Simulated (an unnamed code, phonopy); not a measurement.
## CsTl (hypothetical): free energy at 0 K against volume, fitted and tested on a withheld row

System: CsTl (hypothetical), 2 Cs and 2 Tl in the cell, space group Fd-3m. From the study “CsTl (hypothetical, Fd-3m): a volume series of phonon spectra”.

Method: DFT PBE, scalar-relativistic, plane waves, PAW (unnamed code). Settings shared by all rows: cutoff 420 eV.

Computed values, one withheld:

```
volume (Å³/atom)  free energy at 0 K (meV/atom)
            42.6                           1.79
          43.259                              ?
          43.917                          -0.01
          44.576                           0.02
          45.235                           0.60
```

**Question.** Fit the rows given and predict the free energy at 0 K at volume = 43.259 Å³/atom.

**Law.** Energy against volume follows the Birch–Murnaghan form, which is a polynomial in the Eulerian strain: second order (which fixes B′ at 4), a parabola in t = (V/43.917)^(−2/3) − 1. In symbols, E = c0 + c1 t + c2 t², with free energy at 0 K in meV/atom.

**Fit.** Least squares on 4 rows gives c0 = -0.0080657, c1 = 26.771 and c2 = 2969.96.

```
volume (Å³/atom)           t  computed     fit  computed − fit
            42.6    0.020506      1.79   1.790           0.000
          43.917           0     -0.01  -0.008          -0.002
          44.576  -0.0098803      0.02   0.017           0.003
          45.235    -0.01952      0.60   0.601          -0.001
```

The slope vanishes at t = -0.004507, so the minimum lies at V = 43.917 × (1 + t)^(−3/2) = 44.22 Å³/atom. There B = V d²E/dV² = (4/9)(1 + t)² (d²E/dt²) / V = 9.48 GPa.

**Prediction.** At volume = 43.259 Å³/atom, t = 0.010115, so the law predicts 0.567 meV/atom. The computed value is 0.56 meV/atom, within one unit of its last digit of the prediction. The row lies between fitted rows, so this is an interpolation.

Wall times in the study that this comes from, which may hold more runs than are used here (unnamed code, PBE, CsTl, 4 atoms, cutoff 420 eV), all on 4 threads of Arm Neoverse V1, shared host:

| run | k-mesh | q-mesh | runs | wall time |
| --- | --- | --- | --- | --- |
| SCF | 4×4×4 | – | 1 | 1.4 s |
| cell relaxation | 8×8×8 | – | 3 | 5.3 to 12 s each |
| DFPT phonons | 8×8×8 | 2×2×2 | 6 | 2.1 to 2.2 min each |
| SCF | 8×8×8 | – | 5 | 2.1 to 2.6 s each |

[Logs are printed without paths, hosts, clocks, repeated set-up lines and the standing remarks that a program may print on its own settings, such as how far it seeks lower states.]

[Hosts, paths, dates, database ids (printed as entryN), source tags and the programs' standing remarks are cut or masked in the printed files.]

[A step with changed settings may run another functional than the one named; its input shows which.]
